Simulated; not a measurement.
# Electroresistance of Zr/AlN/NbC, part 2 of 6

Aim: does the conductance of Zr/AlN/NbC change when the barrier's polarity is reversed? The lower electrode is Zr hcp(0001), the upper one NbC rock salt(111); the barrier is AlN wurtzite(0001) (whole bilayers). In the first transport cell, after relaxation, the nearest pair of electrode and barrier is Zr–N at 2.50 Å, at a slant, at the lower face and C–N at 2.42 Å, along the normal, at the upper one. All share a net of side 3.13 Å, which strains the lower electrode by -3.1 %, the upper one by -1.6 % and the barrier by +0.0 %, against typed lattice constants near PBE's. The first steps treat the bulk electrodes alone.

PBE DFT, plane waves, PAW files (the session's first sound run).

So far: The structure; Layer spacing of the electrode, 2 atoms, electrode Zr hcp(0001).

### Step 3. The strained electrode, 6 atoms, electrode NbC rock salt(111)

System of this step: NbC. It takes space group R-3m (No. 166, trigonal). Conventional cell: a = 3.130 Å, b = 3.130 Å, c = 7.883 Å, α = 90.00°, β = 90.00°, γ = 120.00°. Nearest to Nb lie 6 C at 2.23 Å. Nearest to C lie 6 Nb at 2.23 Å. Farther neighbours are not listed.

The electrode is held to the junction's net and relaxed along the normal; its spacing is used for the ideal lead layers.

The input, input.yaml:

```yaml
crystal:
  lattice:
    - [3.13, 0.0, 0.0]
    - [-1.565, 2.7106595138, 0.0]
    - [0.0, 0.0, 7.8833566515]
  atoms:
    - { symbol: Nb, position: [0.0, 0.0, 0.0] }
    - { symbol: C, position: [0.3333333333, 0.6666666667, 0.1666666667] }
    - { symbol: Nb, position: [0.6666666667, 0.3333333333, 0.3333333333] }
    - { symbol: C, position: [0.0, 0.0, 0.5] }
    - { symbol: Nb, position: [0.3333333333, 0.6666666667, 0.6666666667] }
    - { symbol: C, position: [0.6666666667, 0.3333333333, 0.8333333333] }
kpoints:
  mp_grid: { grid: [12, 12, 4] }
scf:
  occupations: { method: fermi_dirac, width: 0.1 }
  max_iter: 150
hamiltonian:
  xc: pbe
relax:
  f_tol: 0.01
  max_steps: 40
  cell: { fix: [a, b, angles] }
```

Started as:

```
$ dft run input.yaml --threads 4 --pin off --max-ram 12288MiB --backend cpu --events-out ev --progress --plain --runs-dir out
```

Numbers of over 12 decimals in the logs are rounded to 6 here.

Output:

```text
[...]
Crystal: 6 atoms, lattice volume = 66.885 Å³
Basis set: ecut = 420 eV, 1275 PW (Γ), exchange–correlation on 48×48×108 points (8 copies of the dense FFT grid, shifted against one another)
Bands: 32, of which v1, the nominal top of the filled ones, is band 26 counted from 1 (25 counted from 0)
Symmetry: 36 space group operations
[...]
k-points: 69 of 576
[...]
SCF iter   1: F=—  HF=-14412.938554 eV  |F-HF|=—  |Δ(HF+E_count)|=         —  Δρ=4.13e-3  dr2=1.42e-2  ethr=1.77e-3  ⟨swp⟩=5.0  Hψ=8870  notcnv=0
[...]
SCF iter   6: F=-14412.934895 eV  HF=-14412.934895 eV  |F-HF|=1.28e-9  |Δ(HF+E_count)|=   1.27e-8  Δρ=2.14e-6  dr2=3.23e-9  ethr=9.04e-11  ⟨swp⟩=1.6  Hψ=6598  notcnv=0
SCF 1 converged in 6 iterations: F = -14412.934895 eV  dr2 = 3.23e-9
[...]
relax step   1: F+E_penalty+E_count = -14412.93489455 eV  Δ(F+E_penalty+E_count) = +0.000e0 eV  max|allowed force component| = 1.782e-25 eV/Å  Δτ_max = 0.0000 Å  P = +3.695 GPa  Ω = 66.885 Å³  fix = [a, b, alpha, beta, gamma]  reactions: a +7.024, b +7.024 GPa  (6 SCF iters, dr2 threshold 1.00e-7 eV, accepted)
Crystal: 6 atoms, lattice volume = 66.191 Å³
[...]
SCF iter   5: F=-14412.936373 eV  HF=-14412.936373 eV  |F-HF|=6.33e-10  |Δ(HF+E_count)|=   1.27e-7  Δρ=5.14e-6  dr2=1.26e-8  ethr=1.18e-9  ⟨swp⟩=4.0  Hψ=6597  notcnv=0
SCF 2 converged in 5 iterations: F = -14412.936373 eV  dr2 = 1.26e-8
relax step   2: F+E_penalty+E_count = -14412.93637260 eV  Δ(F+E_penalty+E_count) = -1.478e-3 eV  max|allowed force component| = 2.235e-26 eV/Å  Δτ_max = 0.0000 Å  P = +7.048 GPa  Ω = 66.191 Å³  energy of the carried Pulay correction = +1.024e-3 eV  fix = [a, b, alpha, beta, gamma]  reactions: a +9.173, b +9.173 GPa  (5 SCF iters, dr2 threshold 6.00e-7 eV, accepted)
Crystal: 6 atoms, lattice volume = 66.528 Å³
[...]
SCF iter   4: F=-14412.938772 eV  HF=-14412.938772 eV  |F-HF|=1.02e-8  |Δ(HF+E_count)|=   6.69e-7  Δρ=1.95e-5  dr2=1.59e-7  ethr=1.18e-9  ⟨swp⟩=2.9  Hψ=8938  notcnv=0
SCF 3 converged in 4 iterations: F = -14412.938772 eV  dr2 = 1.59e-7
relax step   3: F+E_penalty+E_count = -14412.93877161 eV  Δ(F+E_penalty+E_count) = -2.399e-3 eV  max|allowed force component| = 6.899e-26 eV/Å  Δτ_max = 0.0000 Å  P = +5.397 GPa  Ω = 66.528 Å³  energy of the carried Pulay correction = +5.252e-4 eV  fix = [a, b, alpha, beta, gamma]  reactions: a +8.111, b +8.111 GPa  (4 SCF iters, dr2 threshold 6.00e-7 eV, accepted)
[...]
SCF iter   5: F=-14412.938278 eV  HF=-14412.938278 eV  |F-HF|=0.00e0  |Δ(HF+E_count)|=  1.46e-10  Δρ=9.66e-8  dr2=3.45e-12  ethr=1.00e-12  ⟨swp⟩=4.0  Hψ=6844  notcnv=0
SCF 4 converged in 5 iterations: F = -14412.938278 eV  dr2 = 3.45e-12
relax step   4: F+E_penalty+E_count = -14412.93827822 eV  Δ(F+E_penalty+E_count) = +4.934e-4 eV  max|allowed force component| = 1.158e-26 eV/Å  Δτ_max = 0.0000 Å  P = +5.388 GPa  Ω = 66.528 Å³  fix = [a, b, alpha, beta, gamma]  reactions: a +8.107, b +8.107 GPa  stress off target by 4.91e-2 GPa on what of the cell is left free  SCF on the basis re-selected at this cell (its energy is not comparable with the rows above)  (5 SCF iters)
basis re-selected at this cell: Δ(F+E_penalty+E_count) = +4.934e-4 eV, ΔP = -0.009 GPa vs the last step (what re-selecting the basis moved, of the pressure what is left beyond the Pulay correction that the steps carried, after the strain that the cell walked since its last selection, with what the two solves' SCF thresholds leave and, on support functions, any second-order correction that the steps lacked; it is no m [...]
SCF converged after 5 iterations
Free energy (F): -14412.938278 eV
[...]
Internal energy: -14412.863414 eV  (E = F + TS)
E sigma→0 (E₀):  -14412.900846 eV
Entropy (-TS):   -0.074865 eV (-12.477 meV/atom)
Fermi energy:    18.946870 eV
[...]
--- Stress (GPa, compression-positive) ---
        8.106845       0.000000      -0.000000
        0.000000       8.106845      -0.000000
       -0.000000      -0.000000      -0.049072
  P = ⅓ Tr σ = 5.3882 GPa (53.882 kbar)
--- Relaxed structure (3 steps of the walk, 3 accepted, 1 SCFs on fresh bases) ---
[...]
cell:  # Å, volume = 66.5282 Å³
    - [3.130000, 0, 0]
    - [-1.565000, 2.710660, 0]
    - [0, 0, 7.841266]
  atoms:
    - { symbol: Nb, position: [0, 0, 0] }
    - { symbol: C, position: [0.333333, 0.666667, 0.166667] }
    - { symbol: Nb, position: [0.666667, 0.333333, 0.333333] }
    - { symbol: C, position: [0, 0, 0.5] }
    - { symbol: Nb, position: [0.333333, 0.666667, 0.666667] }
    - { symbol: C, position: [0.666667, 0.333333, 0.833333] }
```

It took 6.2 s on 4 threads of Arm Neoverse V1, shared host; peak memory 0.44 GiB.

Step by step:

| step | energy less that of the first step (eV) | largest force component (eV/Å) | pressure (GPa) | volume (Å³) |
| --- | --- | --- | --- | --- |
| 1 | 0.0000 | 0.0000 | 3.69 | 66.89 |
| 2 | -0.0015 | 0.0000 | 7.05 | 66.19 |
| 3 | -0.0039 | 0.0000 | 5.40 | 66.53 |
| 4* | -0.0034 | 0.0000 | 5.39 | 66.53 |

Relaxation steps marked * repeat the geometry before them on a plane-wave basis chosen anew for their cell, so energy and pressure can jump there.

Forces are held to the 36 operations that the run works with; a distortion that breaks them can't arise in this run.

| conventional cell, symmetrised | before | after | change |
| --- | --- | --- | --- |
| a (Å) | 3.130 | 3.130 | -0.0 % |
| b (Å) | 3.130 | 3.130 | -0.0 % |
| c (Å) | 7.883 | 7.841 | -0.5 % |
| volume (Å³/atom) | 11.15 | 11.09 | -0.5 % |

Final coordinates:

```xyz
6
Lattice="3.1300 0.0000 0.0000 -1.5650 2.7107 0.0000 0.0000 0.0000 7.8413" Properties=species:S:1:pos:R:3 pbc="T T T"
Nb    0.0000    0.0000    0.0000
C     0.0000    1.8071    1.3069
Nb    1.5650    0.9036    2.6138
C     0.0000    0.0000    3.9206
Nb    0.0000    1.8071    5.2275
C     1.5650    0.9036    6.5344
```

This step gave:

```
free energy  : -14412.9383 eV
Fermi energy : 18.95 eV
pressure     : 5.388 GPa
```

### Step 4. Relaxation, box 38.8 Å, polarity N face on the lower electrode

System of this step: Zr/AlN/NbC. The cell holds 16 atoms: 4 Zr, 4 N, 4 Al, 2 C and 2 Nb. Its edges and angles: a = 3.130 Å, b = 3.130 Å, c = 38.829 Å, α = 90.0°, β = 90.0°, γ = 120.0°. Vacuum lies along c.

The starting distances are typed guesses, too rough for a quantity that is exponential in distance. A short slab in vacuum serves: only the barrier and the layers next to it are taken over, and later cells can add or drop layers in the barrier's middle. The dipole correction removes the field that unlike faces would set up across the vacuum.

The input, input.yaml:

```yaml
crystal:
  lattice:
    - [3.13, 0.0, 0.0]
    - [-1.565, 2.7106595138, 0.0]
    - [0.0, 0.0, 38.8290754038]
  atoms:
    - { symbol: Zr, position: [0.33333333, 0.66666667, 0.2060311742] }
    - { symbol: Zr, position: [0.0, 0.0, 0.2740477738] }
    - { symbol: Zr, position: [0.33333333, 0.66666667, 0.3420643733] }
    - { symbol: Zr, position: [0.0, 0.0, 0.4100809728] }
    - { symbol: "N", position: [0.33333333, 0.66666667, 0.4549435415] }
    - { symbol: Al, position: [0.66666667, 0.33333333, 0.4701991198] }
    - { symbol: "N", position: [0.66666667, 0.33333333, 0.5195858224] }
    - { symbol: Al, position: [0.33333333, 0.66666667, 0.5348414007] }
    - { symbol: "N", position: [0.33333333, 0.66666667, 0.5842281034] }
    - { symbol: Al, position: [0.66666667, 0.33333333, 0.5994836816] }
    - { symbol: "N", position: [0.66666667, 0.33333333, 0.6488703843] }
    - { symbol: Al, position: [0.33333333, 0.66666667, 0.6641259626] }
    - { symbol: C, position: [0.66666667, 0.33333333, 0.692455249] }
    - { symbol: Nb, position: [0.0, 0.0, 0.7262931079] }
    - { symbol: C, position: [0.33333333, 0.66666667, 0.7601309668] }
    - { symbol: Nb, position: [0.66666667, 0.33333333, 0.7939688258] }
kpoints:
  mp_grid: { grid: [8, 8, 1] }
scf:
  occupations: { method: fermi_dirac, width: 0.1 }
  max_iter: 150
hamiltonian:
  xc: pbe
efield:
  axis: 3
  dipole_correction: true
relax:
  f_tol: 0.04
  max_steps: 90
output:
  forces: true
```

Output:

```text
[...]
Crystal: 16 atoms, lattice volume = 329.440 Å³
Basis set: ecut = 420 eV, 6381 PW (Γ), exchange–correlation on 48×48×540 points (8 copies of the dense FFT grid, shifted against one another)
Bands: 73, of which v1, the nominal top of the filled ones, is band 57 counted from 1 (56 counted from 0)
Symmetry: 6 space group operations
[...]
k-points: 10 of 64 (time reversal used)
[...]
SCF iter   1: F=—  HF=-30035.590917 eV  |F-HF|=—  |Δ(HF+E_count)|=         —  Δρ=1.60e-2  dr2=1.43e2  ethr=1.77e-3  p=-0.039 e·Å  D=-2.15e-2 V/Å  ΔV_dip=0.84 eV  dr2_dipole=1.51e2  V_vac-E_F(+/−)=5.10/4.27 eV  ⟨swp⟩=11.1  Hψ=3897  notcnv=0
efield: sawtooth ramp at fractional position 0.9500 (placed from the atoms, in the widest stretch of the axis that holds none; the zero of the levels goes with the place), width 0.1000; the density the first Hamiltonian is built on has a dipole p = -0.039 e·Å; the dipole correction subtracts the counter field D = -2.15e-2 V/Å, which shifts the + side's vacuum level by +0.84 eV against the − side's; the planar-averaged density in the ramp window peaks in size at 9.1e-5 e/Å³
[...]
SCF iter   2: F=—  HF=-30043.344753 eV  |F-HF|=—  |Δ(HF+E_count)|=    7.75e0  Δρ=6.51e-2  dr2=1.33e3  ethr=1.77e-3  p=-0.013 e·Å  D=-7.39e-3 V/Å  ΔV_dip=0.29 eV  dr2_dipole=7.14e2  V_vac-E_F(+/−)=5.30/5.01 eV  ⟨swp⟩=11.7  Hψ=2599  notcnv=1  defer=7  recentre
[...]
SCF iter  12: F=-30034.809682 eV  HF=-30034.809682 eV  |F-HF|=3.07e-7  |Δ(HF+E_count)|=   8.94e-8  Δρ=4.86e-6  dr2=2.03e-7  ethr=3.51e-8  p=-0.029 e·Å  D=-1.57e-2 V/Å  ΔV_dip=0.61 eV  dr2_dipole=1.40e-7  V_vac-E_F(+/−)=4.83/4.22 eV  ⟨swp⟩=4.3  Hψ=1823  notcnv=0
WARN: efield: at this solve's end the planar-averaged density reaches 2.19e-5 e/Å³ inside the ramp window [0.9242, 0.0758] (bound 1e-5 e/Å³); the window's nearer edge stands 5.06 Å from this solve's nearest atom along the axis. Its work functions, free energy, forces, stress, dipole, levels and responses can be off, and this figure does not tell by how much. A short vacuum, a low `basis.ecutwfc` or `basis.ecutrho_ratio` and negative occupations (`scf.occupations.method`) can put density there. See the manual's quickstart, § The vacuum guard
SCF 1 converged in 12 iterations: F = -30034.809682 eV  dr2 = 2.03e-7
[...]
relax step   1: F+E_penalty+E_count = -30034.80968215 eV  Δ(F+E_penalty+E_count) = +0.000e0 eV  max|allowed force component| = 3.056e0 eV/Å  Δτ_max = 0.0000 Å  (12 SCF iters, dr2 threshold 4.00e-5 eV, accepted)
[...]
SCF iter   1: F=—  HF=-30035.553241 eV  |F-HF|=—  |Δ(HF+E_count)|=         —  Δρ=1.32e-2  dr2=1.57e1  ethr=3.10e-3  p=-0.029 e·Å  D=-1.57e-2 V/Å  ΔV_dip=0.61 eV  dr2_dipole=1.89e0  V_vac-E_F(+/−)=4.89/4.28 eV  ⟨swp⟩=7.7  Hψ=2206  notcnv=0  defer=1
efield: sawtooth ramp at fractional position 0.9500 (handed on by an earlier solve), width 0.1000; the density the first Hamiltonian is built on has a dipole p = -0.029 e·Å; the dipole correction subtracts the counter field D = -1.57e-2 V/Å, which shifts the + side's vacuum level by +0.61 eV against the − side's; the planar-averaged density in the ramp window peaks in size at 2.2e-5 e/Å³
[...]
SCF iter   2: F=—  HF=-30035.328908 eV  |F-HF|=—  |Δ(HF+E_count)|=   2.24e-1  Δρ=5.11e-3  dr2=6.40e-1  ethr=3.10e-3  p=-0.022 e·Å  D=-1.20e-2 V/Å  ΔV_dip=0.47 eV  dr2_dipole=2.93e-2  V_vac-E_F(+/−)=4.69/4.22 eV  ⟨swp⟩=2.1  Hψ=1154  notcnv=0  defer=1
[...]
SCF iter   7: F=-30035.298682 eV  HF=-30035.298719 eV  |F-HF|=3.70e-5  |Δ(HF+E_count)|=   1.17e-6  Δρ=4.27e-5  dr2=2.83e-5  ethr=8.77e-8  p=-0.018 e·Å  D=-1.01e-2 V/Å  ΔV_dip=0.39 eV  dr2_dipole=1.75e-5  V_vac-E_F(+/−)=4.64/4.25 eV  ⟨swp⟩=3.1  Hψ=2828  notcnv=0
[...]
SCF 2 converged in 7 iterations: F = -30035.298682 eV  dr2 = 2.83e-5
relax step   2: F+E_penalty+E_count = -30035.29868205 eV  Δ(F+E_penalty+E_count) = -4.890e-1 eV  max|allowed force component| = 2.044e0 eV/Å  Δτ_max = 0.1924 Å  (7 SCF iters, dr2 threshold 1.00e-4 eV, accepted)
SCF iter   1: F=—  HF=-30035.642734 eV  |F-HF|=—  |Δ(HF+E_count)|=         —  Δρ=9.52e-3  dr2=5.90e0  ethr=3.10e-3  p=-0.018 e·Å  D=-1.01e-2 V/Å  ΔV_dip=0.39 eV  dr2_dipole=5.50e0  V_vac-E_F(+/−)=4.70/4.31 eV  ⟨swp⟩=4.1  Hψ=1710  notcnv=0  defer=1
[...]
SCF iter   7: F=-30035.501698 eV  HF=-30035.501718 eV  |F-HF|=1.99e-5  |Δ(HF+E_count)|=   5.64e-5  Δρ=8.21e-5  dr2=2.62e-5  ethr=8.77e-8  p=-0.018 e·Å  D=-1.02e-2 V/Å  ΔV_dip=0.39 eV  dr2_dipole=3.74e-6  V_vac-E_F(+/−)=4.63/4.24 eV  ⟨swp⟩=3.4  Hψ=2898  notcnv=0
[...]
SCF 3 converged in 7 iterations: F = -30035.501698 eV  dr2 = 2.62e-5
relax step   3: F+E_penalty+E_count = -30035.50169771 eV  Δ(F+E_penalty+E_count) = -2.030e-1 eV  max|allowed force component| = 1.494e0 eV/Å  Δτ_max = 0.1227 Å  (7 SCF iters, dr2 threshold 1.00e-4 eV, accepted)
[... from here on, the SCF cycles and remarks between the steps are left out ...]
relax step   4: F+E_penalty+E_count = -30035.70332059 eV  Δ(F+E_penalty+E_count) = -2.016e-1 eV  max|allowed force component| = 1.489e0 eV/Å  Δτ_max = 0.1515 Å  (8 SCF iters, dr2 threshold 1.00e-4 eV, accepted)
relax step   5: F+E_penalty+E_count = -30035.95779287 eV  Δ(F+E_penalty+E_count) = -2.545e-1 eV  max|allowed force component| = 1.332e0 eV/Å  Δτ_max = 0.1946 Å  (8 SCF iters, dr2 threshold 1.00e-4 eV, accepted)
relax step   6: F+E_penalty+E_count = -30035.76223180 eV  Δ(F+E_penalty+E_count) = +1.956e-1 eV  max|allowed force component| = 2.492e0 eV/Å  Δτ_max = 0.1169 Å  (8 SCF iters, dr2 threshold 1.00e-4 eV, rejected (line search))
relax step   7: F+E_penalty+E_count = -30036.06618415 eV  Δ(F+E_penalty+E_count) = -1.084e-1 eV  max|allowed force component| = 3.873e-1 eV/Å  Δτ_max = 0.0571 Å  (11 SCF iters, accepted)
relax step   8: F+E_penalty+E_count = -30036.07999019 eV  Δ(F+E_penalty+E_count) = -1.381e-2 eV  max|allowed force component| = 3.433e-1 eV/Å  Δτ_max = 0.0946 Å  (8 SCF iters, dr2 threshold 1.27e-5 eV, accepted)
relax step   9: F+E_penalty+E_count = -30036.08500957 eV  Δ(F+E_penalty+E_count) = -5.019e-3 eV  max|allowed force component| = 1.487e-1 eV/Å  Δτ_max = 0.0279 Å  (7 SCF iters, dr2 threshold 9.96e-6 eV, accepted)
relax step  10: F+E_penalty+E_count = -30036.08697763 eV  Δ(F+E_penalty+E_count) = -1.968e-3 eV  max|allowed force component| = 5.302e-2 eV/Å  Δτ_max = 0.0095 Å  (7 SCF iters, dr2 threshold 4.15e-6 eV, accepted)
SCF iter   1: F=—  HF=-30036.087740 eV  |F-HF|=—  |Δ(HF+E_count)|=         —  Δρ=3.72e-4  dr2=8.00e-3  ethr=6.88e-5  p=-0.018 e·Å  D=-9.70e-3 V/Å  ΔV_dip=0.38 eV  dr2_dipole=1.99e-4  V_vac-E_F(+/−)=4.61/4.23 eV  ⟨swp⟩=2.1  Hψ=1045  notcnv=0  defer=6
[...]
SCF iter   8: F=-30036.087231 eV  HF=-30036.087231 eV  |F-HF|=1.99e-8  |Δ(HF+E_count)|=   2.58e-8  Δρ=1.63e-6  dr2=2.38e-8  ethr=8.77e-11  p=-0.018 e·Å  D=-9.70e-3 V/Å  ΔV_dip=0.38 eV  dr2_dipole=1.05e-9  V_vac-E_F(+/−)=4.61/4.23 eV  ⟨swp⟩=4.3  Hψ=2213  notcnv=0
[...]
SCF 11 converged in 8 iterations: F = -30036.087231 eV  dr2 = 2.38e-8
relax step  11: F+E_penalty+E_count = -30036.08723093 eV  Δ(F+E_penalty+E_count) = -2.533e-4 eV  max|allowed force component| = 1.827e-2 eV/Å  Δτ_max = 0.0076 Å  (8 SCF iters, accepted)
SCF converged after 8 iterations
Free energy (F): -30036.087231 eV
[...]
Internal energy: -30035.787537 eV  (E = F + TS)
E sigma→0 (E₀):  -30035.937384 eV
Entropy (-TS):   -0.299694 eV (-18.731 meV/atom)
Fermi energy:    7.446196 eV
Dipole field:    D = -0.009736 V/Å  (p = -0.017726 e·Å, saw-weighted, corrected)
Work function:   Φ+ = 4.6107 eV   Φ− = 4.2328 eV
Levels:          The Fermi level and band energies are counted from a zero that moves with the ramp; work functions are not
Vacuum region:   at the solve's end the planar-averaged density reaches 3.66e-5 e/Å³ inside the ramp window [0.9242, 0.0758] (bound 1e-5 e/Å³)
[...]
--- Forces (eV/Å), atoms counted from 1 ---
  atom   1  Zr     0.00000000    -0.00000000    -0.00044788
  atom   2  Zr     0.00000000     0.00000000     0.00608988
  atom   3  Zr    -0.00000000    -0.00000000    -0.00827562
  atom   4  Zr     0.00000000     0.00000000     0.00117247
  atom   5  N      0.00000000     0.00000000     0.01080501
  atom   6  Al    -0.00000000    -0.00000000    -0.01236906
  atom   7  N     -0.00000000     0.00000000     0.01052008
  atom   8  Al     0.00000000     0.00000000    -0.00781379
  atom   9  N      0.00000000    -0.00000000    -0.00048517
  atom  10  Al     0.00000000    -0.00000000     0.00616937
  atom  11  N      0.00000000    -0.00000000    -0.01827650
  atom  12  Al     0.00000000     0.00000000     0.01591402
  atom  13  C      0.00000000    -0.00000000     0.01040496
  atom  14  Nb     0.00000000    -0.00000000    -0.00781974
  atom  15  C      0.00000000     0.00000000    -0.00275865
  atom  16  Nb     0.00000000    -0.00000000    -0.00290722
  max |Σ_I F_I| component: 7.78e-5 eV/Å
--- Relaxed structure (11 steps of the walk, 10 accepted, 0 SCFs on fresh bases) ---
  F+E_penalty+E_count = -30036.08723093 eV   max|allowed force component| = 1.827e-2 eV/Å
  atoms:
    - { symbol: Zr, position: [0.333333, 0.666667, 0.200732] }
    - { symbol: Zr, position: [-3.929741318699553e-17, -2.077071054256339e-17, 0.265408] }
    - { symbol: Zr, position: [0.333333, 0.666667, 0.335103] }
    - { symbol: Zr, position: [-3.8405922098322824e-17, -1.8987728365217807e-17, 0.404805] }
    - { symbol: N, position: [0.333333, 0.666667, 0.449202] }
    - { symbol: Al, position: [0.666667, 0.333333, 0.467199] }
    - { symbol: N, position: [0.666667, 0.333333, 0.515294] }
    - { symbol: Al, position: [0.333333, 0.666667, 0.532195] }
    - { symbol: N, position: [0.333333, 0.666667, 0.580428] }
    - { symbol: Al, position: [0.666667, 0.333333, 0.597395] }
    - { symbol: N, position: [0.666667, 0.333333, 0.645672] }
    - { symbol: Al, position: [0.333333, 0.666667, 0.665820] }
    - { symbol: C, position: [0.666667, 0.333333, 0.707901] }
    - { symbol: Nb, position: [-3.418615708733226e-17, -1.0548198343236189e-17, 0.736937] }
    - { symbol: C, position: [0.333333, 0.666667, 0.774377] }
    - { symbol: Nb, position: [0.666667, 0.333333, 0.802884] }
```

Elapsed: 65 s, on 4 threads; peak memory 0.94 GiB.

Step by step:

| step | energy less that of the first step (eV) | largest force component (eV/Å) |
| --- | --- | --- |
| 1 | 0.0000 | 3.0563 |
| 2 | -0.4890 | 2.0437 |
| 3 | -0.6920 | 1.4944 |
| 4 | -0.8936 | 1.4887 |
| 5 | -1.1481 | 1.3317 |
| 6 | -0.9526 | 2.4922 |
| 7 | -1.2565 | 0.3873 |
| 8 | -1.2703 | 0.3433 |
| 9 | -1.2753 | 0.1487 |
| 10 | -1.2773 | 0.0530 |
| 11 | -1.2775 | 0.0183 |

Relaxation step 6 was tried and not accepted.

Forces are held to the 6 operations that the run works with; a distortion that breaks them can't arise in this run.

The atoms that moved most (Å):

| atom | dx | dy | dz | length |
| --- | --- | --- | --- | --- |
| C13 | 0.000 | 0.000 | 0.600 | 0.600 |
| C15 | 0.000 | 0.000 | 0.553 | 0.553 |
| Nb14 | 0.000 | 0.000 | 0.413 | 0.413 |
| Nb16 | 0.000 | 0.000 | 0.346 | 0.346 |
| Zr2 | 0.000 | 0.000 | -0.335 | 0.335 |
| Zr3 | 0.000 | 0.000 | -0.270 | 0.270 |
| N5 | 0.000 | 0.000 | -0.223 | 0.223 |
| Zr1 | 0.000 | 0.000 | -0.206 | 0.206 |

This step gave:

```
free energy  : -30036.0872 eV
Fermi energy : 7.446 eV
```

The largest force component on a free atom ends at 0.018 eV/Å. At one or more of this run's solves the program warned of density in the dipole ramp over its bound, where dipole, forces and levels can be off.

(Continued in part 3 of 6.)

[Logs are printed without paths, hosts, clocks, repeated set-up lines and the standing remarks that a program may print on its own settings, such as how far it seeks lower states.]

[Hosts, paths, dates, database ids (printed as entryN), source tags and the programs' standing remarks are cut or masked in the printed files.]
